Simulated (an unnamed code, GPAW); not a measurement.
# Cutoff, mesh and smearing for Y/V(110)

Wanted: a convergence study on the slab Y/V(110).

Main program and level: GPAW 26.7.0 and the unnamed code; unnamed-code plane waves; slab in vacuum with a dipole correction, relaxation, in the first sound run; inputs show where later runs differ.

Most raw output is cut from this account.

## Step 1: The starting structure

The cell holds 17 atoms: 16 V and 1 Y. Its edges and angles: a = 5.231 Å, b = 5.231 Å, c = 27.762 Å, α = 90.0°, β = 90.0°, γ = 70.5°. Vacuum lies along c.

## Step 2: Relaxation

Forces are removed first; all later runs use this geometry. The lowest 12 atoms are held at bulk positions and keep their forces.

The input, input.yaml:

```yaml
crystal:
  lattice:
    - [4.2709249584, -3.02, 0.0]
    - [4.2709249584, 3.02, 0.0]
    - [0.0, 0.0, 27.7620881468]
  atoms:
    - { symbol: V, position: [0.0, 0.0, 0.3241831073] }
    - { symbol: V, position: [0.25, 0.25, 0.4011032031] }
    - { symbol: V, position: [0.0, 0.0, 0.4780232988] }
    - { symbol: V, position: [0.25, 0.25, 0.5549433946] }
    - { symbol: V, position: [0.0, 0.5, 0.3241831073] }
    - { symbol: V, position: [0.25, 0.75, 0.4011032031] }
    - { symbol: V, position: [0.0, 0.5, 0.4780232988] }
    - { symbol: V, position: [0.25, 0.75, 0.5549433946] }
    - { symbol: V, position: [0.5, 0.0, 0.3241831073] }
    - { symbol: V, position: [0.75, 0.25, 0.4011032031] }
    - { symbol: V, position: [0.5, 0.0, 0.4780232988] }
    - { symbol: V, position: [0.75, 0.25, 0.5549433946] }
    - { symbol: V, position: [0.5, 0.5, 0.3241831073] }
    - { symbol: V, position: [0.75, 0.75, 0.4011032031] }
    - { symbol: V, position: [0.5, 0.5, 0.4780232988] }
    - { symbol: V, position: [0.75, 0.75, 0.5549433946] }
    - { symbol: "Y", position: [0.0, 0.25, 0.6758168927] }
kpoints:
  mp_grid: { grid: [7, 7, 1] }
hamiltonian:
  xc: pbe
scf:
  occupations: { method: fermi_dirac, width: 0.1 }
efield:
  axis: 3
  dipole_correction: true
  ramp_width: 0.05
relax:
  f_tol: 0.02
  max_steps: 60
  constraints: [{ sites: [0, 1, 2, 4, 5, 6, 8, 9, 10, 12, 13, 14] }]
output:
  write_potential: true
  write_density: true
  volumetric_format: npy
```

Command:

```sh
$ dft run input.yaml --threads 4 --pin off --max-ram 8192MiB --backend cpu --events-out ev --progress --plain --runs-dir out
```

The job ended after 18 min (4 threads of Arm Neoverse N1, shared host; peak memory 3 GiB; 69 min of CPU time).

This run has no spin polarisation, although V can carry a moment.

Relaxation path:

| step | energy less that of the first step (eV) | largest force component (eV/Å) |
| --- | --- | --- |
| 1 | 0.0000 | 1.8783 |
| 2 | -0.3707 | 1.9522 |
| 3 | -0.7475 | 1.9413 |
| 4 | -1.1255 | 1.7331 |
| 5 | -1.4365 | 1.2298 |
| 6 | -1.6510 | 0.7036 |
| 7 | -1.7132 | 0.0650 |
| 8 | -1.7156 | 0.0169 |

Forces are held to the 2 operations that the run works with; a distortion that breaks them can't arise in this run.

The atoms that moved most (Å):

| atom | dx | dy | dz | length |
| --- | --- | --- | --- | --- |
| Y17 | 0.000 | 0.000 | -1.154 | 1.154 |
| V4 | 0.000 | 0.000 | -0.210 | 0.210 |
| V12 | 0.000 | 0.000 | -0.210 | 0.210 |
| V8 | -0.008 | 0.020 | -0.009 | 0.023 |
| V16 | 0.008 | -0.020 | -0.009 | 0.023 |

The relaxed structure:

```
V Y
1.0
     4.27092   -3.02000    0.00000
     4.27092    3.02000    0.00000
     0.00000    0.00000   27.76209
V Y
16 1
Direct
  0.00000 0.00000 0.32418
  0.25000 0.25000 0.40110
  0.00000 0.00000 0.47802
  0.25002 0.24998 0.54738
  0.00000 0.50000 0.32418
  0.25000 0.75000 0.40110
  0.00000 0.50000 0.47802
  0.24575 0.75230 0.55463
  0.50000 0.00000 0.32418
  0.75000 0.25000 0.40110
  0.50000 0.00000 0.47802
  0.74998 0.25002 0.54738
  0.50000 0.50000 0.32418
  0.75000 0.75000 0.40110
  0.50000 0.50000 0.47802
  0.75425 0.74770 0.55463
  0.00000 0.25000 0.63424
```

This step gave:

* free energy: -50439.9596 eV
* smearing term TS: 0.9099 eV
* symmetry operations: 2
* upper work function: 2.451 eV
* lower work function: 4.762 eV
* dipole along the normal: 0.3294 e·Å
* dipole field: 0.08322 V/Å
* vacuum level above: 5.723 eV
* vacuum level below: 8.034 eV

The electrostatic potential energy of an electron (with the applied field's), less the Fermi level, planar mean oscillates, so the rows of the table below give means over windows of 2.24 Å about each position, cut where the curve ends. Its maxima inside the range that stand out by 2 % of the span (Å: eV): 2.5: 4.76, 10.1: -1.10, 12.1: -1.12, 14.3: -2.34, 16.6: 0.480. Its minima: 9.0: -13.0, 11.1: -12.8, 13.3: -12.8, 15.3: -12.7, 17.6: -4.31.

Table of electrostatic potential energy of an electron (with the applied field's), less the Fermi level, planar mean by z; means over each step:

| z (Å) | electrostatic potential energy of an electron (with the applied field's), less the Fermi level, planar mean (eV) |
| --- | --- |
| 1.12 | 4.58 |
| 3.36 | 4.76 |
| 5.60 | 4.70 |
| 7.84 | -1.83 |
| 10.08 | -7.99 |
| 12.32 | -7.97 |
| 14.56 | -8.66 |
| 16.80 | -3.10 |
| 19.04 | 0.621 |
| 21.28 | 2.41 |
| 23.52 | 2.45 |
| 25.76 | 2.45 |

The valence density, planar mean oscillates, so the rows of the table below give means over windows of 2.17 Å about each position, cut where the curve ends. Its maxima inside the range that stand out by 2 % of the span (Å: e/Å³): 9.0: 2.06, 11.1: 2.06, 13.3: 2.06, 15.3: 1.99, 17.6: 0.306. Its minima: 10.1: 0.270, 12.1: 0.269, 14.3: 0.309, 16.6: 0.133.

The valence density, planar mean by z; means over each step:

z (Å), valence density, planar mean (e/Å³) and a bar:
```
     3.25       0.00 
     5.42       0.00 
     7.59       0.20 ######
     9.77       0.95 ###########################
    11.93       0.95 ###########################
    14.11       1.05 ##############################
    16.27       0.63 ##################
    18.45       0.13 ####
    20.62       0.00 
    22.79       0.00
```

The relaxation lowered the energy of the cell by 1.72 eV.

## Step 3: Plane waves, PBE

With the geometry fixed, the planar mean of the potential gives the vacuum level on each side.

This step: GPAW, PAW setups; slab in vacuum (GPAW 26.7.0).

The input, run.py:

```python
import json
import numpy as np
from ase import Atoms
from gpaw import GPAW, PW

slab = Atoms(
    ['V', 'V', 'V', 'V', 'V', 'V', 'V', 'V', 'V', 'V', 'V', 'V', 'V', 'V', 'V', 'V', 'Y'],
    positions=[
        [0.00000, 0.00000, 9.00000],
        [2.13546, 0.00000, 11.13546],
        [0.00000, 0.00000, 13.27092],
        [2.13545, -0.00013, 15.19653],
        [2.13546, 1.51000, 9.00000],
        [4.27092, 1.51000, 11.13546],
        [2.13546, 1.51000, 13.27092],
        [4.26260, 1.52976, 15.39770],
        [2.13546, -1.51000, 9.00000],
        [4.27092, -1.51000, 11.13546],
        [2.13546, -1.51000, 13.27092],
        [4.27094, -1.50987, 15.19653],
        [4.27092, 0.00000, 9.00000],
        [6.40639, -0.00000, 11.13546],
        [4.27092, 0.00000, 13.27092],
        [6.41471, -0.01976, 15.39770],
        [1.06773, 0.75500, 17.60778]],
    cell=[[4.27092, -3.02, 0.0], [4.27092, 3.02, 0.0], [0.0, 0.0, 27.76209]],
    pbc=[True, True, False])

slab.calc = GPAW(mode=PW(400), xc='PBE', kpts={'size': (7, 7, 1), 'gamma': True},
                 occupations={'name': 'fermi-dirac', 'width': 0.1}, nbands='160%',
                 convergence={'density': 1e-05}, maxiter=200,
                 poissonsolver={'dipolelayer': 'xy'},
                 symmetry={'tolerance': 1e-3}, txt='slab.txt')
result = {}
energy = slab.get_potential_energy()
fermi = slab.calc.get_fermi_level()
v = slab.calc.get_electrostatic_potential().mean((0, 1)) - fermi
n = slab.calc.get_pseudo_density().mean((0, 1))
L = slab.cell[2, 2]
z = np.arange(len(v)) * L / len(v)
low, high = slab.positions[:, 2].min(), slab.positions[:, 2].max()
below, above = np.interp([low - 6.8, high + 6.8], z, v)
slopes = [np.interp(x, z, np.gradient(v, z)) for x in (low - 6.8, high + 6.8)]
eps = np.array([[slab.calc.get_eigenvalues(k, s) for k in range(len(slab.calc.get_ibz_k_points()))]
                for s in range(slab.calc.get_number_of_spins())]) - fermi
top, bottom = eps[eps < 0].max(), eps[eps > 0].min()
dipole = slab.get_dipole_moment()[2]
print(f'energy {energy:.4f} eV, Fermi level {fermi:.4f} eV, dipole {dipole:.5f} e A')
print(f'potential 6.8 A off the faces, from the Fermi level: lower {below:.4f} eV, upper {above:.4f} eV')
print(f'slope of the potential there: lower {slopes[0]:.5f}, upper {slopes[1]:.5f} eV/A')
print(f'nearest levels on the mesh: {top:.4f} and {bottom:.4f} eV')
print('magnetic moment', round(slab.get_magnetic_moment(), 3))
result.update(energy=energy, fermi=fermi, dipole=dipole, below=below, above=above, slopes=slopes, edges=[top, bottom],
              z=z.tolist(), v=v.tolist(), n=n.tolist(), positions=slab.positions.tolist(),
              forces=slab.get_forces(apply_constraint=False).tolist(), moments=slab.get_magnetic_moments().tolist())
json.dump(result, open('result.json', 'w'))
```

Command:

```sh
$ OMP_NUM_THREADS=1 OPENBLAS_NUM_THREADS=1 python run.py
```

This step gave:

```yaml
dipole_along_the_normal: 0.3287 e·Å
levels_nearest_the_fermi_level_on_the_mesh: -0.005187, 5.24e-4 eV from the Fermi level
upper_work_function: 2.449 eV
lower_work_function: 4.757 eV
```

The electrostatic potential energy of an electron (without an applied field's), less the Fermi level, planar mean oscillates, so the rows of the table below give means over windows of 2.26 Å about each position, cut where the curve ends. Its maxima inside the range that stand out by 2 % of the span (Å: eV): 1.3: 4.76, 10.1: -1.01, 12.2: -1.04, 14.3: -2.14, 16.7: 0.483. Its minima: 9.0: -19.8, 11.1: -19.7, 13.3: -19.8, 15.3: -19.2, 17.6: -6.23.

The electrostatic potential energy of an electron (without an applied field's), less the Fermi level, planar mean by z; means over each step:

z (Å), electrostatic potential energy of an electron (without an applied field's), less the Fermi level, planar mean (eV) and a bar from the least value:
```
     1.13        4.7 ##############################
     3.39        4.8 ##############################
     5.65        4.7 ##############################
     7.91       -3.2 ##############
    10.17       -9.8 #
    12.43       -9.7 #
    14.69      -10.1 
    16.95       -3.1 ##############
    19.21        1.1 #######################
    21.47        2.4 #########################
    23.73        2.4 #########################
    25.99        2.4 #########################
```

The pseudo valence density, planar mean oscillates, so the rows of the table below give means over windows of 1 Å about each position, cut where the curve ends. Its maxima inside the range that stand out by 2 % of the span (Å: e/Å³): 9.0: 2.30, 11.1: 2.31, 13.4: 2.20, 15.2: 2.12, 17.7: 0.351. Its minima: 10.1: 0.268, 12.1: 0.269, 14.2: 0.311, 16.7: 0.131.

Table of pseudo valence density, planar mean by z; means over each step:

| z (Å) | pseudo valence density, planar mean (e/Å³) |
| --- | --- |
| 5 | 2.1e-4 |
| 6 | 0.00218 |
| 7 | 0.0196 |
| 8 | 0.211 |
| 9 | 1.55 |
| 10 | 0.373 |
| 11 | 1.52 |
| 12 | 0.442 |
| 13 | 1.37 |
| 14 | 0.634 |
| 15 | 1.32 |
| 16 | 0.602 |
| 17 | 0.197 |
| 18 | 0.218 |
| 19 | 0.0229 |
| 20 | 0.00374 |
| 21 | 6.9e-4 |
| 22 | 1.2e-4 |

Force by atom:

| atom | x (eV/Å) | y (eV/Å) | z (eV/Å) | size |
| --- | --- | --- | --- | --- |
| V1 | -0.009 | 0.014 | 0.534 | 0.534 |
| V2 | 0.008 | 0.020 | -0.501 | 0.502 |
| V3 | -0.147 | -0.153 | -0.221 | 0.306 |
| V4 | 0.011 | 0.008 | 0.101 | 0.102 |
| V5 | 0.009 | -0.014 | 0.534 | 0.534 |
| V6 | 0.020 | 0.018 | -0.332 | 0.333 |
| V7 | 0.147 | 0.153 | -0.221 | 0.306 |
| V8 | 0.002 | -0.009 | 0.054 | 0.055 |
| V9 | -0.011 | 0.013 | 0.515 | 0.515 |
| V10 | -0.007 | -0.020 | -0.501 | 0.502 |
| V11 | -0.058 | -0.141 | -0.151 | 0.215 |
| V12 | -0.011 | -0.008 | 0.101 | 0.102 |
| V13 | 0.011 | -0.013 | 0.515 | 0.515 |
| V14 | -0.021 | -0.018 | -0.332 | 0.333 |
| V15 | 0.058 | 0.141 | -0.151 | 0.215 |
| V16 | -0.002 | 0.009 | 0.054 | 0.055 |
| Y17 | 0.000 | 0.000 | 0.001 | 0.001 |

The potential is flat to 2.3e-4 eV/Å where it is read, so the vacuum is wide enough. The geometry is the other program's minimum; here the largest force on a free atom is 0.10 eV/Å.

## Step 4: Cutoff 200

The cutoff limits how sharply the smooth valence waves can vary, which tells mostly near the atoms.

run.py: that of step 3 with these lines changed.

```diff
@@ -28,3 +28,3 @@
 
-slab.calc = GPAW(mode=PW(400), xc='PBE', kpts={'size': (7, 7, 1), 'gamma': True},
+slab.calc = GPAW(mode=PW(200), xc='PBE', kpts={'size': (7, 7, 1), 'gamma': True},
                  occupations={'name': 'fermi-dirac', 'width': 0.1}, nbands='160%',
```

The run finished. A setting was moved off its sound value on purpose, so it serves as a test and not as the result.

The fault put into the input: a cutoff under that of the base run: the energy of the cell lies 8.2 eV from the base value (ecut = 200).

Side by side:

| quantity | this run | sound run | difference |
| --- | --- | --- | --- |
| dipole along the normal (e·Å) | 0.32918 | 0.32873 | 4.4e-4 |
| upper work function (eV) | 2.4667 | 2.4492 | 0.0175 |
| lower work function (eV) | 4.7704 | 4.7567 | 0.0137 |

## Step 5: Cutoff 300

run.py: that of step 4 with these lines changed.

```diff
@@ -28,3 +28,3 @@
 
-slab.calc = GPAW(mode=PW(200), xc='PBE', kpts={'size': (7, 7, 1), 'gamma': True},
+slab.calc = GPAW(mode=PW(300), xc='PBE', kpts={'size': (7, 7, 1), 'gamma': True},
                  occupations={'name': 'fermi-dirac', 'width': 0.1}, nbands='160%',
```

The run finished. A setting was moved off its sound value on purpose, so it serves as a test and not as the result.

The fault put into the input: a cutoff under that of the base run: the energy of the cell lies 1.3 eV from the base value (ecut = 300).

The two runs compared:

| quantity | this run | sound run | difference |
| --- | --- | --- | --- |
| dipole along the normal (e·Å) | 0.32922 | 0.32873 | 4.9e-4 |
| upper work function (eV) | 2.4506 | 2.4492 | 0.00131 |
| lower work function (eV) | 4.7605 | 4.7567 | 0.00377 |

## Step 6: Cutoff 700: ecut = 700

run.py: that of step 5 with these lines changed.

```diff
@@ -28,3 +28,3 @@
 
-slab.calc = GPAW(mode=PW(300), xc='PBE', kpts={'size': (7, 7, 1), 'gamma': True},
+slab.calc = GPAW(mode=PW(700), xc='PBE', kpts={'size': (7, 7, 1), 'gamma': True},
                  occupations={'name': 'fermi-dirac', 'width': 0.1}, nbands='160%',
```

Numbers from this step:

```yaml
dipole_along_the_normal: 0.3286 e·Å
levels_nearest_the_fermi_level_on_the_mesh: -0.005310, 3.93e-4 eV from the Fermi level
upper_work_function: 2.450 eV
lower_work_function: 4.755 eV
```

The electrostatic potential energy of an electron (without an applied field's), less the Fermi level, planar mean oscillates, so the rows of the table below give means over windows of 2.22 Å about each position, cut where the curve ends. Its maxima inside the range that stand out by 2 % of the span (Å: eV): 2.0: 4.76, 10.1: -1.01, 12.2: -1.02, 14.3: -2.14, 16.6: 0.484. Its minima: 9.0: -19.9, 11.1: -19.7, 13.2: -19.8, 15.3: -19.2, 17.6: -6.26.

The electrostatic potential energy of an electron (without an applied field's), less the Fermi level, planar mean by z; means over each step:

z (Å), electrostatic potential energy of an electron (without an applied field's), less the Fermi level, planar mean (eV) and a bar from the least value:
```
     1.11        4.7 ##############################
     3.33        4.8 ##############################
     5.55        4.7 ##############################
     7.77       -1.6 ##################
     9.99       -9.7 ##
    12.21       -9.6 ##
    14.43      -10.6 
    16.65       -4.0 #############
    18.87        0.0 #####################
    21.09        2.4 #########################
    23.31        2.4 ##########################
    25.53        2.4 ##########################
```

The pseudo valence density, planar mean oscillates, so the rows of the table below give means over windows of 1 Å about each position, cut where the curve ends. Its maxima inside the range that stand out by 2 % of the span (Å: e/Å³): 9.0: 2.31, 11.1: 2.31, 13.3: 2.28, 15.2: 2.14, 17.6: 0.359. Its minima: 10.0: 0.272, 12.2: 0.266, 14.3: 0.305, 16.7: 0.131.

The pseudo valence density, planar mean by z; means over each step:

z (Å), pseudo valence density, planar mean (e/Å³) and a bar:
```
        5       0.00 
        6       0.00 
        7       0.02 
        8       0.20 ####
        9       1.57 ##############################
       10       0.36 #######
       11       1.52 #############################
       12       0.44 ########
       13       1.39 ###########################
       14       0.61 ############
       15       1.34 ##########################
       16       0.59 ###########
       17       0.20 ####
       18       0.22 ####
       19       0.02 
       20       0.00 
       21       0.00 
       22       0.00
```

Force by atom:

| atom | x (eV/Å) | y (eV/Å) | z (eV/Å) | size |
| --- | --- | --- | --- | --- |
| V1 | -0.009 | 0.014 | 0.535 | 0.535 |
| V2 | 0.007 | 0.020 | -0.501 | 0.502 |
| V3 | -0.147 | -0.155 | -0.223 | 0.308 |
| V4 | 0.010 | 0.008 | 0.102 | 0.103 |
| V5 | 0.009 | -0.014 | 0.535 | 0.535 |
| V6 | 0.020 | 0.018 | -0.331 | 0.333 |
| V7 | 0.147 | 0.155 | -0.223 | 0.308 |
| V8 | 0.002 | -0.009 | 0.052 | 0.052 |
| V9 | -0.010 | 0.013 | 0.516 | 0.517 |
| V10 | -0.007 | -0.020 | -0.501 | 0.502 |
| V11 | -0.058 | -0.143 | -0.153 | 0.217 |
| V12 | -0.010 | -0.008 | 0.102 | 0.103 |
| V13 | 0.010 | -0.013 | 0.516 | 0.517 |
| V14 | -0.021 | -0.018 | -0.331 | 0.333 |
| V15 | 0.058 | 0.143 | -0.153 | 0.217 |
| V16 | -0.002 | 0.009 | 0.052 | 0.052 |
| Y17 | 0.000 | 0.000 | 0.002 | 0.002 |

The upper face's work function is 2.450 eV, against 2.449 eV in the first plane-wave PBE run at this geometry.

## Step 7: K mesh 2×2

The mesh in the plane samples the bands: a metal's Fermi level needs it dense, and band edges must lie on it.

run.py: that of step 6 with these lines changed.

```diff
@@ -28,3 +28,3 @@
 
-slab.calc = GPAW(mode=PW(700), xc='PBE', kpts={'size': (7, 7, 1), 'gamma': True},
+slab.calc = GPAW(mode=PW(400), xc='PBE', kpts={'size': (2, 2, 1), 'gamma': True},
                  occupations={'name': 'fermi-dirac', 'width': 0.1}, nbands='160%',
```

The run finished with changed settings (kpts = [2, 2]); it serves as a test.

Side by side:

| quantity | this run | sound run | difference |
| --- | --- | --- | --- |
| dipole along the normal (e·Å) | 0.35457 | 0.32873 | 0.0258 |
| upper work function (eV) | 2.3108 | 2.4492 | -0.138 |
| lower work function (eV) | 4.7995 | 4.7567 | 0.0428 |

One result that differs is the dipole along the normal, 0.355 e·Å against 0.329 e·Å.

## Step 8: K mesh 4×4

run.py: that of step 7 with these lines changed.

```diff
@@ -28,3 +28,3 @@
 
-slab.calc = GPAW(mode=PW(400), xc='PBE', kpts={'size': (2, 2, 1), 'gamma': True},
+slab.calc = GPAW(mode=PW(400), xc='PBE', kpts={'size': (4, 4, 1), 'gamma': True},
                  occupations={'name': 'fermi-dirac', 'width': 0.1}, nbands='160%',
```

The run finished with changed settings (kpts = [4, 4]); it serves as a test.

Side by side:

| quantity | this run | sound run | difference |
| --- | --- | --- | --- |
| dipole along the normal (e·Å) | 0.32717 | 0.32873 | -0.00156 |
| upper work function (eV) | 2.4566 | 2.4492 | 0.00731 |
| lower work function (eV) | 4.7531 | 4.7567 | -0.00364 |

## Step 9: K mesh 10×10: kpts = [10, 10]

run.py: that of step 8 with these lines changed.

```diff
@@ -28,3 +28,3 @@
 
-slab.calc = GPAW(mode=PW(400), xc='PBE', kpts={'size': (4, 4, 1), 'gamma': True},
+slab.calc = GPAW(mode=PW(400), xc='PBE', kpts={'size': (10, 10, 1), 'gamma': True},
                  occupations={'name': 'fermi-dirac', 'width': 0.1}, nbands='160%',
```

This step gave:

* dipole along the normal: 0.3289 e·Å
* levels nearest the Fermi level on the mesh: -0.001424, 0.002005 eV from the Fermi level
* upper work function: 2.449 eV
* lower work function: 4.758 eV

The electrostatic potential energy of an electron (without an applied field's), less the Fermi level, planar mean oscillates, so the rows of the table below give means over windows of 2.26 Å about each position, cut where the curve ends. Its maxima inside the range that stand out by 2 % of the span (Å: eV): 1.3: 4.76, 10.1: -1.01, 12.2: -1.04, 14.3: -2.14, 16.7: 0.481. Its minima: 9.0: -19.8, 11.1: -19.7, 13.3: -19.8, 15.3: -19.2, 17.6: -6.23.

The electrostatic potential energy of an electron (without an applied field's), less the Fermi level, planar mean by z; means over each step:

| z (Å) | electrostatic potential energy of an electron (without an applied field's), less the Fermi level, planar mean (eV) |
| --- | --- |
| 1.13 | 4.66 |
| 3.39 | 4.76 |
| 5.65 | 4.69 |
| 7.91 | -3.22 |
| 10.17 | -9.80 |
| 12.43 | -9.66 |
| 14.69 | -10.1 |
| 16.95 | -3.06 |
| 19.21 | 1.06 |
| 21.47 | 2.42 |
| 23.73 | 2.45 |
| 25.99 | 2.45 |

The upper face's work function is 2.449 eV, against 2.449 eV in the first plane-wave PBE run at this geometry.

(Continued in part 2 of 2.)

[Logs are printed without paths, hosts, clocks, repeated set-up lines and the standing remarks that a program may print on its own settings, such as how far it seeks lower states.]

[Hosts, paths, dates, database ids (printed as entryN), source tags and the programs' standing remarks are cut or masked in the printed files.]
